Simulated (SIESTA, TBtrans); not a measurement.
# Green-function transport: 4 layers of MgO(001) between Fe(100) leads (relaxed at zero bias, lead layers held), part 2 of 2

Which level of theory is enough for the transmission of 4 layers of MgO(001) between Fe(100) leads (relaxed at zero bias, lead layers held)? The current runs along the third cell vector; the first and last atoms are layers of the leads.

SIESTA 5.4.2 and TBtrans 5.4.2; PBE, numerical atomic orbitals (DZP), PseudoDojo norm-conserving files converted to PSML; other levels are named step by step (the session's first sound run).

So far. Step 3 (One principal layer of the lead): SIESTA lists orbital radii in bohr. The longest on the lead's atoms, 6.58 bohr, is 3.48 Å, so two such orbitals overlap up to 6.96 Å; the nearest atoms of layers two apart are 10.11 Å apart. The projectors of the pseudopotentials let the Hamiltonian reach a little farther than the overlap. Step 4 (Self-consistent junction, 0 V, case PBE, DZP, periodic): This run is periodic; the leads' self-energies come in only at the next step.

## Step 5: T(E) at 0 V, case PBE, DZP, periodic

This step: PBE, numerical atomic orbitals (DZP), PseudoDojo norm-conserving files converted to PSML; Hamiltonian of the periodic cell between leads' self-energies (TBtrans 5.4.2).

T(E) comes from the Green function of the saved Hamiltonian with both leads attached, energy by energy.

Input file TBT.fdf:

```
TS.Voltage 0 eV
TBT.HS DEV.TSHS
%block TBT.k
  18 0 0 0.0
  0 18 0 0.0
  0 0 1 0.0
%endblock TBT.k
%block TBT.Contour.line
  from -1.02 eV to 1.02 eV
  delta 0.04 eV
  method mid-rule
%endblock TBT.Contour.line
TBT.T.Bulk true
TBT.DOS.Gf true
TBT.T.Eig 0
TBT.Elecs.Eta 0.0001 eV
%include DEV.fdf
```

Command:

```bash
OMP_NUM_THREADS=1 mpirun -n 4 tbtrans TBT.fdf > periodic.tbt0.out
```

Elapsed: 15 min, on 4 MPI ranks of Intel Xeon Platinum 8259CL at 2.50GHz (Skylake/Cascade Lake), shared host; peak memory 0.32 GiB.

This step gave:

* transmission of spin up: 0.002459
* transmission of spin down: 0.007526
* open channels, spin up: 1.942
* open channels, spin down: 0.8695
* conductance: 0.002467 G₀
* conductance per area: 2.39e12 S/m²

Each spin. The transmission by energy, zero at the Fermi level:

```
energy (eV)       up     down
     -1.000  0.00172   3.6e-5
     -0.960  0.00173   3.2e-5
     -0.880  0.00169   5.5e-5
     -0.840  0.00170   1.1e-4
     -0.800  0.00173   2.1e-4
     -0.720  0.00183   2.1e-4
     -0.680  0.00187   1.7e-4
     -0.640  0.00191   9.3e-5
     -0.560  0.00201   5.9e-5
     -0.520  0.00205   4.9e-5
     -0.440  0.00213   3.7e-5
     -0.400  0.00217   3.2e-5
     -0.360  0.00221   2.9e-5
     -0.280  0.00228   2.5e-5
     -0.240  0.00232   2.1e-5
     -0.200  0.00234   1.9e-5
     -0.120  0.00239   1.7e-5
     -0.080  0.00242   3.3e-5
     -0.040  0.00244   9.9e-4
      0.000  0.00246  0.00753
      0.040  0.00249   1.2e-4
      0.080  0.00250   2.2e-4
      0.120  0.00252   3.8e-5
      0.200  0.00256  0.00125
      0.240  0.00258   4.9e-6
      0.280  0.00260   5.8e-6
      0.360  0.00264   7.0e-6
      0.400  0.00266   8.1e-6
      0.440  0.00268   9.2e-6
      0.520  0.00272   1.2e-5
      0.560  0.00274   3.2e-5
      0.640  0.00278   5.3e-5
      0.680  0.00280   5.7e-5
      0.720  0.00282   6.0e-5
      0.800  0.00286   1.6e-4
      0.840  0.00288   1.4e-4
      0.880  0.00291   7.8e-4
      0.960  0.00296   1.4e-4
      1.000  0.00299   1.5e-4
```

At the mean Fermi level; k in fractions of b1, b2. Transmission by k, spin up, the first 40 of 164 rows:

```
      k1       k2    weight         t
 -0.4444        0  0.006173   1.02e-4
 -0.3889        0  0.006173   2.60e-7
 -0.3333        0  0.006173   6.88e-5
 -0.2778        0  0.006173   6.61e-5
 -0.2222        0  0.006173   1.11e-4
 -0.1667        0  0.006173  0.003555
 -0.1111        0  0.006173   0.02176
-0.05556        0  0.006173   0.06332
       0        0  0.003086   0.09078
     0.5        0  0.003086  1.30e-10
 -0.4444  0.05556  0.006173   5.92e-5
 -0.3889  0.05556  0.006173   2.03e-6
 -0.3333  0.05556  0.006173   4.24e-5
 -0.2778  0.05556  0.006173   3.83e-5
 -0.2222  0.05556  0.006173   9.40e-5
 -0.1667  0.05556  0.006173  0.002507
 -0.1111  0.05556  0.006173   0.01514
-0.05556  0.05556  0.006173    0.0441
       0  0.05556  0.006173   0.06332
 0.05556  0.05556  0.006173    0.0441
  0.1111  0.05556  0.006173   0.01514
  0.1667  0.05556  0.006173  0.002507
  0.2222  0.05556  0.006173   9.40e-5
  0.2778  0.05556  0.006173   3.83e-5
  0.3333  0.05556  0.006173   4.24e-5
  0.3889  0.05556  0.006173   2.03e-6
  0.4444  0.05556  0.006173   5.92e-5
     0.5  0.05556  0.006173  6.22e-12
 -0.4444   0.1111  0.006173   6.79e-6
 -0.3889   0.1111  0.006173   9.86e-7
 -0.3333   0.1111  0.006173   2.11e-6
 -0.2778   0.1111  0.006173   1.93e-6
 -0.2222   0.1111  0.006173   5.53e-5
 -0.1667   0.1111  0.006173   9.13e-4
 -0.1111   0.1111  0.006173  0.005195
-0.05556   0.1111  0.006173   0.01514
       0   0.1111  0.006173   0.02176
 0.05556   0.1111  0.006173   0.01514
  0.1111   0.1111  0.006173  0.005195
  0.1667   0.1111  0.006173   9.13e-4
```

Mulliken DOS an atom, spin up over height of the atomic layer and energy from the Fermi level.

Ten even steps from '_' (0.00 states/eV) to '@' (1.69 states/eV), each cell a mean:
```
..____________..
..____________..
________________
________________
________________
________________
________________
________________
..____________..
..____________..
::____________::
--..________..--
--..________..--
==..________..==
==..________..==
==..________..==
==..________..==
++::________::++
++::________::++
**::________::**
##--________--##
@@++________++@@
```
Columns: height of the atomic layer (Å) from 9.18 to 22.7 (not evenly spaced); rows upwards: energy from the Fermi level (eV) from -1 to 1.

At the mean Fermi level; k in fractions of b1, b2. Transmission by k, spin down, the first 40 of 164 rows:

```
      k1       k2    weight         t
 -0.4444        0  0.006173   8.02e-5
 -0.3889        0  0.006173   4.76e-9
 -0.3333        0  0.006173   1.04e-9
 -0.2778        0  0.006173   2.94e-9
 -0.2222        0  0.006173   2.39e-9
 -0.1667        0  0.006173   2.30e-9
 -0.1111        0  0.006173   2.38e-8
-0.05556        0  0.006173   1.37e-7
       0        0  0.003086   6.12e-7
     0.5        0  0.003086   8.12e-5
 -0.4444  0.05556  0.006173   2.05e-4
 -0.3889  0.05556  0.006173  0.002711
 -0.3333  0.05556  0.006173   5.41e-4
 -0.2778  0.05556  0.006173  0.006128
 -0.2222  0.05556  0.006173   7.12e-6
 -0.1667  0.05556  0.006173   6.19e-6
 -0.1111  0.05556  0.006173   9.73e-6
-0.05556  0.05556  0.006173   6.04e-6
       0  0.05556  0.006173   1.37e-7
 0.05556  0.05556  0.006173   6.04e-6
  0.1111  0.05556  0.006173   9.73e-6
  0.1667  0.05556  0.006173   6.19e-6
  0.2222  0.05556  0.006173   7.12e-6
  0.2778  0.05556  0.006173  0.006128
  0.3333  0.05556  0.006173   5.41e-4
  0.3889  0.05556  0.006173  0.002711
  0.4444  0.05556  0.006173   2.05e-4
     0.5  0.05556  0.006173   9.78e-5
 -0.4444   0.1111  0.006173   1.19e-9
 -0.3889   0.1111  0.006173   0.01532
 -0.3333   0.1111  0.006173    0.2796
 -0.2778   0.1111  0.006173   9.16e-5
 -0.2222   0.1111  0.006173   5.53e-6
 -0.1667   0.1111  0.006173   1.59e-5
 -0.1111   0.1111  0.006173   4.21e-5
-0.05556   0.1111  0.006173   9.73e-6
       0   0.1111  0.006173   2.38e-8
 0.05556   0.1111  0.006173   9.73e-6
  0.1111   0.1111  0.006173   4.21e-5
  0.1667   0.1111  0.006173   1.59e-5
```

Mulliken DOS an atom, spin down over height of the atomic layer and energy from the Fermi level.

log10 of the mean of each cell in states/eV. Values, 12 rows by 8 columns:
```
-0.1  0.6 -0.8 -1.9 -2.0 -0.8  0.5 -0.2
-0.8 -0.5 -2.4 -3.1 -3.1 -2.4 -0.5 -0.8
-1.1 -0.6 -2.5 -3.4 -3.4 -2.5 -0.5 -1.1
-1.3 -0.6 -2.6 -3.6 -3.6 -2.5 -0.6 -1.3
 0.2  1.1 -0.7 -3.2 -3.2 -0.9  0.8  0.0
-0.7 -0.1 -1.8 -3.2 -3.2 -1.8 -0.1 -0.7
-0.6 -0.2 -1.9 -3.4 -3.4 -1.9 -0.2 -0.6
-0.4 -0.4 -2.0 -3.5 -3.5 -2.0 -0.4 -0.4
-0.3 -0.3 -1.9 -3.2 -3.2 -1.9 -0.3 -0.3
-0.1 -0.2 -1.7 -3.0 -3.0 -1.7 -0.2 -0.1
 0.0 -0.1 -1.6 -3.0 -3.0 -1.6 -0.1  0.0
-0.1 -0.2 -1.8 -3.2 -3.2 -1.8 -0.2 -0.1
```
Columns: height of the atomic layer (Å) from 9.18 to 22.7 (not evenly spaced); rows upwards: energy from the Fermi level (eV) from -1 to 1.

Each spin. Open channels of the lead against energy, zero at the Fermi level:

```
energy (eV)     up   down
     -1.000   2.66   2.23
     -0.920   2.83   2.31
     -0.880   2.70   2.38
     -0.800   2.56   2.68
     -0.720   2.35   2.63
     -0.640   2.35   2.51
     -0.600   2.30   2.44
     -0.520   2.32   2.23
     -0.440   2.16   1.94
     -0.360   2.26   1.73
     -0.320   2.18   1.57
     -0.240   2.21   1.15
     -0.160   2.18   1.09
     -0.120   2.10  0.980
     -0.040   2.05  0.870
      0.000   1.94  0.870
      0.040   1.86  0.845
      0.120   1.56  0.808
      0.160   1.43  0.808
      0.240   1.21  0.783
      0.320   1.07  0.796
      0.360  0.978  0.820
      0.440  0.978  0.882
      0.520   1.05  0.814
      0.600   1.10   1.01
      0.640   1.10   1.07
      0.720   1.10   1.16
      0.800   1.10   1.23
      0.880   1.11   1.57
      0.920   1.13   1.59
      1.000   1.13   1.90
```

The conductance is 0.00247 G0. That is a thermal mean; T at the Fermi level itself gives 0.00499 G0, and T(E) is not smooth near it. One point of the energy grid, at -0.00 eV, carries about 67 % of the thermally weighted sum, so the grid doesn't resolve T(E) there and the value is uncertain. By hand: With G0 = 2e²/h = 77.48 µS, G = 0.00247 × 77.48 µS = 0.191 µS, a resistance of 5.23 MΩ a cell. Per area that is a resistance of 0.419 Ω µm². The largest transmission for spin up lies at normal incidence, 0.091. The largest transmission for spin down lies at k = (-0.33, 0.11), 0.28.

## Step 6: Self-consistent junction, 0 V, case basis SZP

This step: PBE, numerical atomic orbitals (SZP), PseudoDojo norm-conserving files converted to PSML; periodic run of the junction (SIESTA 5.4.2).

Changed here: basis SZP. A smaller basis is cheaper as a rule and a larger one more complete; the conductance shows what that is worth. The electrode was run again at this level first.

Input file DEV.fdf:

```
SystemLabel DEV
NumberOfAtoms 24
NumberOfSpecies 3
%block ChemicalSpeciesLabel
  1 26 Fe
  2 8 O
  3 12 Mg
%endblock ChemicalSpeciesLabel
LatticeConstant 1.0 Ang
%block LatticeVectors
  2.830000 0.000000 0.000000
  0.000000 2.830000 0.000000
  0.000000 0.000000 31.845000
%endblock LatticeVectors
AtomicCoordinatesFormat Ang
%block AtomicCoordinatesAndAtomicSpecies
  0.000000 0.000000 0.707500 1
  1.415000 1.415000 2.122500 1
  0.000000 0.000000 3.537500 1
  1.415000 1.415000 4.952500 1
  0.000000 0.000000 6.367500 1
  1.415000 1.415000 7.782500 1
  -0.000000 0.000000 9.177990 1
  1.415000 1.415000 10.498462 1
  1.415000 1.415000 12.701100 2
  -0.000000 0.000000 12.647484 3
  -0.000000 0.000000 14.838431 2
  1.415000 1.415000 14.844836 3
  1.415000 1.415000 17.006199 2
  0.000000 0.000000 17.000551 3
  -0.000000 -0.000000 19.143415 2
  1.415000 1.415000 19.197842 3
  0.000000 0.000000 21.346459 1
  1.415000 1.415000 22.667037 1
  0.000000 0.000000 24.062500 1
  1.415000 1.415000 25.477500 1
  0.000000 0.000000 26.892500 1
  1.415000 1.415000 28.307500 1
  0.000000 0.000000 29.722500 1
  1.415000 1.415000 31.137500 1
%endblock AtomicCoordinatesAndAtomicSpecies
%block DM.InitSpin
  1 2.50
  2 2.50
  3 2.50
  4 2.50
  5 2.50
  6 2.50
  7 2.50
  8 2.50
  17 2.50
  18 2.50
  19 2.50
  20 2.50
  21 2.50
  22 2.50
  23 2.50
  24 2.50
%endblock DM.InitSpin
XC.Functional GGA
XC.Authors PBE
PAO.BasisSize SZP
PAO.EnergyShift 0.01 Ry
PAO.SplitNorm 0.15
Mesh.Cutoff 300 Ry
ElectronicTemperature 300 K
Spin polarized
MaxSCFIterations 200
SCF.MustConverge true
SCF.DM.Tolerance 0.0001
SCF.H.Tolerance 0.001 eV
SCF.Mixer.Method Pulay
SCF.Mixer.Weight 0.05
SCF.Mixer.History 10
WriteMullikenPop 1
%block kgrid.MonkhorstPack
  10 0 0 0.0
  0 10 0 0.0
  0 0 2 0.0
%endblock kgrid.MonkhorstPack
%block TS.Elecs
  Left
  Right
%endblock TS.Elecs
%block TS.Elec.Left
  HS ELEC.TSHS
  DM-init bulk
  chemical-potential Left
  semi-inf-direction -A3
  electrode-position 1
  bulk true
  Eta 0.0001 eV
  Out-of-core true
  tbt.Out-of-core false
%endblock TS.Elec.Left
%block TS.Elec.Right
  HS ELEC.TSHS
  DM-init bulk
  chemical-potential Right
  semi-inf-direction +A3
  electrode-position end -1
  bulk true
  Eta 0.0001 eV
  Out-of-core true
  tbt.Out-of-core false
%endblock TS.Elec.Right
%block TS.ChemPots
  Left
  Right
%endblock TS.ChemPots
%block TS.ChemPot.Left
  mu V/2
  contour.eq
    begin
      C-Left
      T-Left
    end
%endblock TS.ChemPot.Left
%block TS.Contour.C-Left
  part circle
  from -110.0 eV + V/2 to -10 kT + V/2
  points 40
  method g-legendre
%endblock TS.Contour.C-Left
%block TS.Contour.T-Left
  part tail
  from prev to inf
  points 10
  method g-fermi
%endblock TS.Contour.T-Left
%block TS.ChemPot.Right
  mu -V/2
  contour.eq
    begin
      C-Right
      T-Right
    end
%endblock TS.ChemPot.Right
%block TS.Contour.C-Right
  part circle
  from -110.0 eV - V/2 to -10 kT - V/2
  points 40
  method g-legendre
%endblock TS.Contour.C-Right
%block TS.Contour.T-Right
  part tail
  from prev to inf
  points 10
  method g-fermi
%endblock TS.Contour.T-Right
TS.Elecs.Neglect.Principal true
TS.Contours.Eq.Pole 2.5 eV
%block TS.Contours.nEq
  neq
%endblock TS.Contours.nEq
%block TS.Contour.nEq.neq
  part line
  from -|V|/2 - 5 kT to |V|/2 + 5 kT
  delta 0.02 eV
  method mid-rule
%endblock TS.Contour.nEq.neq
Diag.ParallelOverK true
SaveElectrostaticPotential true
DM.UseSaveDM true
SolutionMethod diagon
TS.HS.Save true
```

Command:

```bash
OMP_NUM_THREADS=1 mpirun -n 4 siesta DEV.fdf > szp.scf0.out
```

The job ended after 7.2 min (4 MPI ranks; peak memory 1 GiB).

Numbers from this step:

```
free energy  : -62813.1136 eV
Fermi energy : -3.777 eV
orbitals     : 276
```

Mulliken moment by atom:

```
atom  Mulliken moment (μB)
 Fe1                  2.13
 Fe2                  2.14
 Fe3                  2.18
 Fe4                  2.17
 Fe5                  2.18
 Fe6                  2.29
 Fe7                  2.27
 Fe8                  3.04
  O9                  0.04
Mg10                 -0.08
 O11                  0.00
Mg12                  0.01
 O13                  0.00
Mg14                  0.01
 O15                  0.04
Mg16                 -0.08
Fe17                  3.04
Fe18                  2.27
Fe19                  2.29
Fe20                  2.18
Fe21                  2.17
Fe22                  2.18
Fe23                  2.14
Fe24                  2.13
```

The largest force on an atom between the electrode layers is 0.40 eV/Å.

## Step 7: Transmission at zero bias, case basis SZP

This step: PBE, numerical atomic orbitals (SZP), PseudoDojo norm-conserving files converted to PSML; Hamiltonian of the periodic cell between leads' self-energies (TBtrans 5.4.2).

TBT.fdf is that of step 5.

Command:

```bash
OMP_NUM_THREADS=1 mpirun -n 4 tbtrans TBT.fdf > szp.tbt0.out
```

Run time: 5.2 min. Hardware: 4 MPI ranks; peak memory 0.29 GiB.

Numbers from this step:

* transmission of spin up: 0.004352
* transmission of spin down: 0.01066
* open channels, spin up: 2.047
* open channels, spin down: 0.6721
* conductance: 0.005597 G₀
* conductance per area: 5.41e12 S/m²

Each spin. Transmission against energy, zero at the Fermi level:

```
energy (eV)       up    down
     -1.000  0.00337  5.0e-4
     -0.920  0.00328  3.3e-4
     -0.800  0.00358  3.2e-4
     -0.720  0.00356  3.7e-4
     -0.600  0.00378  3.2e-4
     -0.520  0.00391  1.7e-4
     -0.440  0.00820  6.7e-5
     -0.400   0.0192  4.8e-5
     -0.320  0.00418  2.7e-5
     -0.240  0.00419  1.3e-5
     -0.160  0.00424  2.2e-5
     -0.040  0.00433  0.0149
      0.000  0.00435  0.0107
      0.040  0.00438  7.3e-5
      0.160  0.00446  2.4e-5
      0.240  0.00452  3.4e-5
      0.320  0.00459  3.8e-5
      0.440  0.00470  6.0e-5
      0.520  0.00478  7.9e-5
      0.600  0.00486  2.1e-4
      0.720  0.00499  1.2e-4
      0.800  0.00508  2.1e-4
      0.920  0.00523  3.1e-4
      1.000  0.00535  3.8e-4
```

The conductance is 0.00560 G0, 2.3 times that of the case PBE, DZP, periodic. That is a thermal mean; T at the Fermi level itself gives 0.00751 G0, and T(E) is not smooth near it. Per area that is a resistance of 0.185 Ω µm².

## Step 8: Levels compared

This step: transmission of one junction over levels of basis, functional and code, with cost (SIESTA post-processed).

The levels are set side by side. They share one geometry, unless a row names other leads, so they differ by the settings that each row names.

Times from shared hosts. Ladder, by row:

```
             level  program  T at E_F, sum over listed spins  conductance (G0)  r.m.s. of T(E) from the first row  core-minutes, all zero-bias steps
PBE, DZP, periodic  TBtrans                         0.009985          0.002467                                  0                              137.3
         basis SZP  TBtrans                          0.01502          0.005597                           0.004532                              54.12
```

1e-10 stands for smaller values and for energies where a level's lead has no channel. Transmission against energy, zero at the Fermi level:

```
energy (eV)  PBE, DZP, periodic  basis SZP
     -1.000             0.00176    0.00387
     -0.960             0.00176    0.00362
     -0.880             0.00175    0.00359
     -0.840             0.00181    0.00365
     -0.800             0.00194    0.00390
     -0.720             0.00204    0.00393
     -0.680             0.00204    0.00402
     -0.640             0.00201    0.00409
     -0.560             0.00206    0.00410
     -0.520             0.00210    0.00408
     -0.440             0.00217    0.00827
     -0.400             0.00221     0.0193
     -0.360             0.00224    0.00414
     -0.280             0.00231    0.00418
     -0.240             0.00234    0.00420
     -0.200             0.00236    0.00423
     -0.120             0.00241    0.00433
     -0.080             0.00245    0.00495
     -0.040             0.00342     0.0193
      0.000             0.00999     0.0150
      0.040             0.00261    0.00445
      0.080             0.00272    0.00735
      0.120             0.00256    0.00447
      0.200             0.00382    0.00452
      0.240             0.00259    0.00455
      0.280             0.00261    0.00535
      0.320              0.0198    0.00463
      0.360             0.00265    0.00468
      0.400             0.00267    0.00472
      0.440             0.00269    0.00476
      0.520             0.00273    0.00486
      0.560             0.00277    0.00494
      0.640             0.00283    0.00503
      0.680             0.00286    0.00506
      0.720             0.00288    0.00511
      0.800             0.00302    0.00530
      0.840             0.00303    0.00537
      0.880             0.00368    0.00544
      0.960             0.00310    0.00562
      1.000             0.00313    0.00573
```

## Step 9: Summary of results

```yaml
conductance_pbe_dzp_periodic: 0.00247 G₀
conductance_basis_szp: 0.00560 G₀
largest_force_component_left_on_a_free_atom_in_the_relaxation_shown_at_its_settings: 0.0973 eV/Å
```

The conductance is 0.00247 G0 by PBE, DZP, periodic and spans 0.00247 (PBE, DZP, periodic) to 0.00560 G0 (basis SZP) over the 2 levels of the ladder counted here; side tests aren't counted. So the choice decides the result. In the case PBE, DZP, periodic the junction passes 0.18 % of what the lead's channels allow. A band edge or a sharp feature lies within a few thermal energies of the Fermi level, so the conductance differs from T(E_F), and it and the thermopower move with small shifts of the levels. Its spin polarisation (up − down)/(up + down) at the Fermi level is -51 %, and it runs from -51 to 97 % within 0.08 eV. Among rungs that give a conductance the cost spans 54 to 137 core-minutes on shared hosts, where costs within about 30 % count as alike and the number of cycles enters too; no other level comes within 10 % of the conductance by PBE, DZP, periodic. In the case basis SZP T(E), summed over spins, doesn't run one way near the Fermi level; it lies from 0.0044 to 0.019 within 0.08 eV. The transverse mesh and the energy step were not refined, so the conductance is not shown to be converged. The barrier is strained to the lead's lattice, with one termination and registry; semilocal functionals give it too small a gap. Of the session's 8 records, 1 is not shown: repeated electrode runs and relaxations, cycles of the same form as earlier ones, some side tests of settings, or summaries that rest on unsound runs.

[Logs are printed without paths, hosts, clocks, repeated set-up lines and the standing remarks that a program may print on its own settings, such as how far it seeks lower states.]

[Hosts, paths, dates, database ids (printed as entryN), source tags and the programs' standing remarks are cut or masked in the printed files.]
